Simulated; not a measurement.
# Meshes and cutoff for the phonons of GaP (F-43m)

Aim: how dense must the meshes and how high the cutoff be for the phonons of GaP (F-43m)?

Method: DFT PBE, scalar-relativistic, plane waves, PAW; PAW set soft_1.

Report form: the programs' logs are mostly left out.

### Step 1. The structure

Symmetry: F-43m, No. 216, cubic system. Conventional cell: a = 5.507 Å, b = 5.507 Å, c = 5.507 Å, α = 90.00°, β = 90.00°, γ = 90.00°. Ga has 4 P at 2.38 Å nearest. Nearest to P lie 4 Ga at 2.38 Å. Farther neighbours are not listed.

Structure file:

```cif
data_structure
_symmetry_space_group_name_H-M 'P 1'
_symmetry_Int_Tables_number 1
_cell_length_a 3.8937
_cell_length_b 3.8937
_cell_length_c 3.8937
_cell_angle_alpha 60.000
_cell_angle_beta 60.000
_cell_angle_gamma 60.000
_cell_volume 41.74
loop_
_atom_site_label
_atom_site_type_symbol
_atom_site_fract_x
_atom_site_fract_y
_atom_site_fract_z
_atom_site_occupancy
Ga1 Ga 0.00000 0.00000 0.00000 1
P2 P 0.25000 0.25000 0.25000 1
```

### Step 2. Tight relaxation

The k mesh is raised to 12×12×12 since a zone-centre run on the first mesh warned that it was too coarse for the force constants, and the cell is relaxed again on it.

input.yaml

```yaml
crystal:
  lattice:
    - [0.0, 2.7532599317, 2.7532599317]
    - [2.7532599317, 0.0, 2.7532599317]
    - [2.7532599317, 2.7532599317, 0.0]
  atoms:
    - { symbol: Ga, position: [0.0, 0.0, 0.0] }
    - { symbol: P, position: [0.25, 0.25, 0.25] }
kpoints:
  mp_grid: { grid: [12, 12, 12] }
hamiltonian:
  xc: pbe
  pseudopotentials: { kind: paw, paw: { folder: soft_1 } }
scf:
  occupations: { method: fixed }
output:
  forces: true
  stress: true
  eigenvalues: true
relax:
  adjacent_minimum: "off"
  f_tol: 0.001
  max_steps: 60
  cell: { stress_tol: 0.01 }
```

Launch:

```
$ dft run input.yaml --threads 4 --pin off --max-ram 10240MiB --backend cpu --events-out ev --progress --plain --runs-dir out
```

It took 1.9 s on 4 threads of Intel Xeon Platinum 8488C (Sapphire Rapids), shared host; peak memory 0.42 GiB.

Little changed from the start: no atom moved by 0.005 Å and no cell edge by 0.1 %.

Numbers from this step:

| Quantity | Value |
| --- | --- |
| pressure | 0.006546 GPa |
| gap on the k-mesh | 1.578 eV |
| volume per atom | 20.87 Å³ |
| direct gap on mesh | 1.578 eV |

The forces vanish by symmetry and the pressure is 0.007 GPa, within the tolerances set. The cell now holds 20.87 Å³/atom.

### Step 3. The dispersion

Stability and thermal properties need the whole zone. Linear response on a 4×4×4 q mesh gives force constants as far as a supercell of that size would, and the tensors from the zone-centre run are typed in so that the long-range dipole term is interpolated apart.

input.yaml, the sections that differ from step 2:

```yaml
output:
  eigenvalues: true
phonons:
  method: dfpt
  qmesh: [4, 4, 4]
  temperatures: { t_max: 1000, t_step: 50 }
  qpath:
    path:
      - [[0.0, 0.0, 0.0], [-0.5, -0.5, 0.0], [-0.375, -0.375, 0.25]]
      - [[-0.375, 0.0, 0.375], [0.0, 0.0, 0.0], [0.0, 0.0, 0.5], [-0.5, -0.25, 0.25], [-0.5, -0.5, 0.0]]
    npoints: 10
  non_analytic_term:
    high_frequency_dielectric_tensor: [[10.619, 0.0, 0.0], [0.0, 10.619, 0.0], [0.0, 0.0, 10.619]]
    born_effective_charges:
      - { species: Ga, tensor: [[2.1961, 0.0, 0.0], [0.0, 2.1961, 0.0], [0.0, 0.0, 2.1961]] }
      - { species: P, tensor: [[-2.1961, 0.0, 0.0], [0.0, -2.1961, 0.0], [0.0, 0.0, -2.1961]] }
    source: "zone-centre run at this cell"
# crystal, kpoints, hamiltonian, scf: as in step 2
# relax: removed
```

Elapsed: 2 min, on 4 threads; peak memory 2.3 GiB; 7.6 min of CPU time.

Numbers from this step:

```
sum-rule residual before enforcement                       : 8.40e-5 eV/Å²
lowest frequency on the path                               : 0 cm⁻¹
point group                                                : -43m
highest frequency on the path or at a solved wavevector    : 379.1 cm⁻¹
mean frequency                                             : 238.7 cm⁻¹
Debye temperature (second moment)                          : 491 K
logarithmic mean frequency                                 : 205.8 cm⁻¹
highest optical mode at the zone centre (no LO-TO term)    : 344.6 cm⁻¹
lowest optical zone-centre mode                            : 344.6 cm⁻¹
lowest mode on the q mesh (acoustic modes at Γ apart)      : 65.89 cm⁻¹
zero-point energy per atom                                 : 44.39 meV
heat capacity at 300 K                                     : 21.98 J/(mol atoms K)
vibrational entropy at 300 K                               : 26.85 J/(mol atoms K)
edges of the widest gap between branches, on path and mesh : 241.2, 311.4 cm⁻¹
```

Frequencies (cm⁻¹) solved at each irreducible wavevector; negative means imaginary. Frequencies by wavevector, by row:

```csv
q in reciprocal lattice units,star,mode 1,mode 2,mode 3,mode 4,mode 5,mode 6
0 0 0,1,0,0,0,344.6,344.6,344.6
0 0 0.25,8,65.9,65.9,154.1,341.7,341.7,368.1
0 0 -0.5,4,80.2,80.2,224.3,341.7,341.7,351.6
0 0.25 0.25,6,87.5,87.5,158.7,339.8,339.8,370
0 0.25 -0.5,24,97.9,126,204.5,326.4,339.7,368.4
0 0.25 -0.25,12,92.9,125.5,184.3,327.7,338.1,371.9
0 -0.5 -0.5,3,101.7,101.7,241.2,341.2,341.2,348.6
0.25 -0.5 -0.25,6,118.8,138.6,207.1,311.4,343.1,372.6
```

Interpolated from a 4×4×4 q mesh, with the LO-TO term (at Γ the limit along the path; where Γ stands inside the path, tables give the limit on arrival). Phonon branches along the path, in cm⁻¹:

```csv
point,branch 1,branch 2,branch 3,branch 4,branch 5,branch 6
Γ,0,0,0,345,345,379
halfway,88,88,159,340,340,370
X,102,102,241,341,341,349
halfway,103,113,234,329,340,361
U,105,128,217,319,339,372
jump to K,105,128,217,319,339,372
halfway,77,108,158,340,340,367
Γ,0,0,0,345,345,379
halfway,66,66,154,342,342,368
L,80,80,224,342,342,352
halfway,101,122,206,322,340,370
W,119,139,207,311,343,373
halfway,110,118,227,322,342,365
X,102,102,241,341,341,349
```

Symmetry leaves 8 wavevectors to solve. The lowest mode among them, the acoustic zeros apart, lies at q = (0, 0, 0.25) and is real, 65.9 cm⁻¹.

### Step 4. Another q mesh, q mesh 2×2×2

The q mesh is changed to 2×2×2, to see how far the force constants must reach.

Edit input.yaml of step 3 so:

```diff
@@ -19,3 +19,3 @@
   method: dfpt
-  qmesh: [4, 4, 4]
+  qmesh: [2, 2, 2]
   temperatures: { t_max: 1000, t_step: 50 }
```

Run time: 19 s. Hardware: 4 threads; peak memory 0.94 GiB.

Numbers from this step:

```yaml
mean_frequency: 238.6 cm⁻¹
debye_temperature_second_moment: 492 K
logarithmic_mean_frequency: 203.4 cm⁻¹
lowest_mode_on_the_q_mesh_acoustic_modes_at_gamma_apart: 80.19 cm⁻¹
zero_point_energy_per_atom: 44.37 meV
heat_capacity_at_300_k: 21.97 J/(mol atoms K)
vibrational_entropy_at_300_k: 27.14 J/(mol atoms K)
edges_of_the_widest_gap_between_branches_on_path_and_mesh: 241.2, 329.1 cm⁻¹
```

Frequencies (cm⁻¹) solved at each irreducible wavevector; negative means imaginary. Frequencies by wavevector, by row:

```csv
q in reciprocal lattice units,star,mode 1,mode 2,mode 3,mode 4,mode 5,mode 6
0 0 0,1,0,0,0,344.6,344.6,344.6
0 0 -0.5,4,80.2,80.2,224.3,341.7,341.7,351.6
0 -0.5 -0.5,3,101.7,101.7,241.2,341.2,341.2,348.6
```

Interpolated from a 2×2×2 q mesh, rough between the solved points, with the LO-TO term (at Γ the limit along the path; where Γ stands inside the path, tables give the limit on arrival). The phonon branches at the labelled points (cm⁻¹):

```csv
point,branch 1,branch 2,branch 3,branch 4,branch 5,branch 6
Γ,0,0,0,345,345,379
halfway,73,73,160,342,342,369
X,102,102,241,341,341,349
halfway,101,119,235,338,341,351
U,97,149,218,332,341,355
jump to K,97,149,218,332,341,355
halfway,64,103,160,343,345,363
Γ,0,0,0,345,345,379
halfway,57,57,150,343,343,369
L,80,80,224,342,342,352
halfway,93,135,212,336,342,354
W,118,151,211,329,344,354
halfway,110,124,229,334,343,352
X,102,102,241,341,341,349
```

The mean frequency is 238.6 cm⁻¹, -0.1 cm⁻¹ against the base run.

The highest branch reaches 379 cm⁻¹ on this path, at Γ. No branch goes imaginary on this path.

### Step 5. Another q mesh, q mesh 3×3×3

The q mesh is changed to 3×3×3, to see how far the force constants must reach.

Edit input.yaml of step 4 so:

```diff
@@ -19,3 +19,3 @@
   method: dfpt
-  qmesh: [2, 2, 2]
+  qmesh: [3, 3, 3]
   temperatures: { t_max: 1000, t_step: 50 }
```

Run time: 53 s. Hardware: 4 threads; peak memory 1.4 GiB; 3.4 min of CPU time.

The mean frequency is 238.5 cm⁻¹, -0.2 cm⁻¹ against the base run.

### Step 6. Another q mesh, q mesh 6×6×6

The q mesh is changed to 6×6×6, to see how far the force constants must reach.

Edit input.yaml of step 5 so:

```diff
@@ -19,3 +19,3 @@
   method: dfpt
-  qmesh: [3, 3, 3]
+  qmesh: [6, 6, 6]
   temperatures: { t_max: 1000, t_step: 50 }
```

It took 6.3 min on 4 threads; peak memory 2.3 GiB.

Frequencies (cm⁻¹) solved at each irreducible wavevector; negative means imaginary. Frequencies by wavevector, by row:

```csv
q in reciprocal lattice units,star,mode 1,mode 2,mode 3,mode 4,mode 5,mode 6
0 0 0,1,0,0,0,344.6,344.6,344.6
0 0 0.1667,8,50.9,50.9,107.7,342.6,342.6,374.3
0 0 0.3333,8,74.6,74.6,191.2,341.5,341.5,360.7
0 0 -0.5,4,80.2,80.2,224.3,341.7,341.7,351.6
0 0.1667 0.1667,6,68.7,68.7,109.7,341.1,341.1,375.5
0 0.1667 0.3333,24,85.8,99.1,167,337.2,340.3,368.9
0 0.1667 -0.5,24,91.9,114.3,205,329.1,340.1,366.8
0 0.1667 -0.3333,24,90,113.8,194.8,329.7,339,369
0 0.1667 -0.1667,12,73.3,97,145.6,337.8,340,371.8
0 0.3333 0.3333,6,97,97,200,340,340,361.8
0 0.3333 -0.5,24,100.8,120.4,218.3,327.8,340.1,365
0 0.3333 -0.3333,12,101.1,137.6,207.3,319.1,338.6,372.2
0 -0.5 -0.5,3,101.7,101.7,241.2,341.2,341.2,348.6
0.1667 0.3333 -0.5,24,105.5,121.2,191.3,326.3,340.5,370.2
0.1667 0.3333 -0.3333,24,110.7,134.3,203.3,316.9,341.3,372.1
0.1667 -0.5 -0.3333,12,115,128.3,216.8,315.9,342.8,369.6
```

The mean frequency is 238.7 cm⁻¹, +0.0 cm⁻¹ against the base run.

### Step 7. Comparing the runs

Times are for 4 threads of Intel Xeon Platinum 8488C (Sapphire Rapids), shared host. The runs compared:

```csv
no.,q mesh,k-mesh,mean frequency (cm⁻¹),zero-point energy per atom (meV),lowest frequency on the path (cm⁻¹),time,memory (GiB)
1,2×2×2,12×12×12,238.6,44.37,0,19 s,0.94
2,3×3×3,12×12×12,238.5,44.35,0,53 s,1.4
3,6×6×6,12×12×12,238.7,44.4,0,6.3 min,2.3
```

The phonon density of states has structure finer than the step of the table below, so its rows give means over 20 cm⁻¹, whole bins alone (the curve runs from 2.5 to 378 cm⁻¹). Peaks (cm⁻¹: height): 2×2×2, 12×12×12 342.5: 0.305, 352.5: 0.0977; 3×3×3, 12×12×12 102.5: 0.0578, 207.5: 0.0393, 342.5: 0.199, 362.5: 0.0782; 6×6×6, 12×12×12 102.5: 0.0584, 202.5: 0.0349, 342.5: 0.160, 372.5: 0.0829.

The runs together. Phonon density of states against wavenumber; means over each step; values in 1/cm⁻¹/cell:

```csv
wavenumber (cm⁻¹),"2×2×2, 12×12×12","3×3×3, 12×12×12","6×6×6, 12×12×12"
20,7.6e-4,4.1e-4,3.3e-4
40,0.00329,0.00187,0.00151
60,0.00918,0.00557,0.00473
80,0.0265,0.0207,0.0194
100,0.0311,0.0452,0.0422
120,0.0154,0.0234,0.0255
140,0.0149,0.00755,0.0117
160,0.00744,0.00327,0.00387
180,0.00601,0.00616,0.00756
200,0.0176,0.0199,0.0225
220,0.0163,0.0149,0.00962
240,0.00148,0.00101,0.00112
260,0,0,0
280,0,0,0
300,0,0,4.2e-4
320,0.00276,0.0203,0.0251
340,0.103,0.0798,0.0746
360,0.0395,0.0392,0.0283
```

The runs together, line C_V. The C_V by temperature; values in J/mol-atom/K:

```csv
temperature (K),"2×2×2, 12×12×12","3×3×3, 12×12×12","6×6×6, 12×12×12"
0,0,0,0
50,5.11,5.05,4.96
100,11.4,11.4,11.4
150,16.1,16.2,16.2
200,19.1,19.1,19.1
250,20.9,20.9,20.9
300,22.0,22.0,22.0
350,22.7,22.7,22.7
400,23.2,23.2,23.2
450,23.5,23.5,23.5
500,23.8,23.8,23.8
550,24.0,24.0,24.0
600,24.1,24.1,24.1
650,24.2,24.2,24.2
700,24.3,24.3,24.3
750,24.4,24.4,24.4
800,24.5,24.5,24.5
850,24.5,24.5,24.5
900,24.6,24.6,24.6
950,24.6,24.6,24.6
1000,24.6,24.6,24.6
```

### Step 8. Another k mesh, k-mesh 4×4×4, q mesh 2×2×2

The k mesh is changed to 4×4×4 on a small fixed q mesh, to find the coarsest that serves.

input.yaml, the sections that differ from step 6:

```yaml
kpoints:
  mp_grid: { grid: [4, 4, 4] }
phonons:
  method: dfpt
  dielectric: true
  rigid_motions: translations
  qmesh: [2, 2, 2]
  temperatures: { t_max: 1000, t_step: 50 }
  qpath:
    path:
      - [[0.0, 0.0, 0.0], [-0.5, -0.5, 0.0], [-0.375, -0.375, 0.25]]
      - [[-0.375, 0.0, 0.375], [0.0, 0.0, 0.0], [0.0, 0.0, 0.5], [-0.5, -0.25, 0.25], [-0.5, -0.5, 0.0]]
    npoints: 10
# crystal, hamiltonian, scf, output: as in step 6
```

The job ended after 5.7 s (4 threads; peak memory 0.47 GiB; 18 s of CPU time).

The run finished; it serves as a test, and its numbers are not taken as the result.

### Step 9. Another k mesh, k-mesh 6×6×6, q mesh 2×2×2

The k mesh is changed to 6×6×6 on a small fixed q mesh, to find the coarsest that serves.

Edit input.yaml of step 8 so:

```diff
@@ -9,3 +9,3 @@
 kpoints:
-  mp_grid: { grid: [4, 4, 4] }
+  mp_grid: { grid: [6, 6, 6] }
 hamiltonian:
```

Elapsed: 9.1 s, on 4 threads; peak memory 0.54 GiB.

The run finished; it serves as a test, and its numbers are not taken as the result.

### Step 10. Another k mesh, k-mesh 8×8×8, q mesh 2×2×2

The k mesh is changed to 8×8×8 on a small fixed q mesh, to find the coarsest that serves.

Edit input.yaml of step 9 so:

```diff
@@ -9,3 +9,3 @@
 kpoints:
-  mp_grid: { grid: [6, 6, 6] }
+  mp_grid: { grid: [8, 8, 8] }
 hamiltonian:
```

Run time: 15 s. Hardware: 4 threads; peak memory 0.66 GiB; 54 s of CPU time.

The highest optical mode at the zone centre (no LO-TO term) is 344.7 cm⁻¹, +0.1 cm⁻¹ against the base run.

The log warns of the k mesh: “the force constants stand on the 8×8×8 k-mesh, whose period is 10.52 times the interband length at k = (0.0000, 0.0000, 0.0000), direct gap 1.578 eV, under 14: take them and everything formed from them as unconverged”.

### Step 11. Another k mesh, q mesh 2×2×2

The k mesh is changed to 12×12×12 on a small fixed q mesh, to find the coarsest that serves.

Edit input.yaml of step 10 so:

```diff
@@ -9,3 +9,3 @@
 kpoints:
-  mp_grid: { grid: [8, 8, 8] }
+  mp_grid: { grid: [12, 12, 12] }
 hamiltonian:
```

Run time: 37 s. Hardware: 4 threads; peak memory 1.1 GiB.

Frequencies (cm⁻¹) solved at each irreducible wavevector; negative means imaginary. Frequencies by wavevector, by row:

```csv
q in reciprocal lattice units,star,mode 1,mode 2,mode 3,mode 4,mode 5,mode 6
0 0 0,1,0,0,0,344.6,344.6,344.6
0 0 -0.5,4,80.2,80.2,224.3,341.7,341.7,351.6
0 -0.5 -0.5,3,101.7,101.7,241.2,341.2,341.2,348.6
```

The highest optical mode at the zone centre (no LO-TO term) is 344.6 cm⁻¹, +0.0 cm⁻¹ against the base run.

The log warns of the k mesh: “the force constants stand on the 12×12×12 k-mesh, whose period is 12.45 times the interband length at k = (0.0000, 0.0000, 0.0000), direct gap 1.578 eV, under 14: take them and everything formed from them as unconverged”.

### Step 12. Another k mesh, k-mesh 18×18×18, q mesh 2×2×2

The k mesh is changed to 18×18×18 on a small fixed q mesh, to find the coarsest that serves.

Edit input.yaml of step 11 so:

```diff
@@ -9,3 +9,3 @@
 kpoints:
-  mp_grid: { grid: [12, 12, 12] }
+  mp_grid: { grid: [18, 18, 18] }
 hamiltonian:
```

Wall time 1.8 min (4 threads); peak memory 2.6 GiB; 6.9 min of CPU time.

The highest optical mode at the zone centre (no LO-TO term) is 344.6 cm⁻¹, -0.0 cm⁻¹ against the base run.

### Step 13. The series together

Times are for 4 threads of Intel Xeon Platinum 8488C (Sapphire Rapids), shared host. The runs compared:

```csv
no.,k-mesh,lowest mode on the q mesh (acoustic modes at Γ apart) (cm⁻¹),highest frequency on the path or at a solved wavevector (cm⁻¹),time,memory (GiB)
1,8×8×8,80.08,379.2,15 s,0.66
2,12×12×12,80.19,379.1,37 s,1.1
3,18×18×18,80.2,379.1,1.8 min,2.6
```

(Continued in part 2 of 2.)

[Logs are printed without paths, hosts, clocks, repeated set-up lines and the standing remarks that a program may print on its own settings, such as how far it seeks lower states.]

[Hosts, paths, dates, database ids (printed as entryN), source tags and the programs' standing remarks are cut or masked in the printed files.]
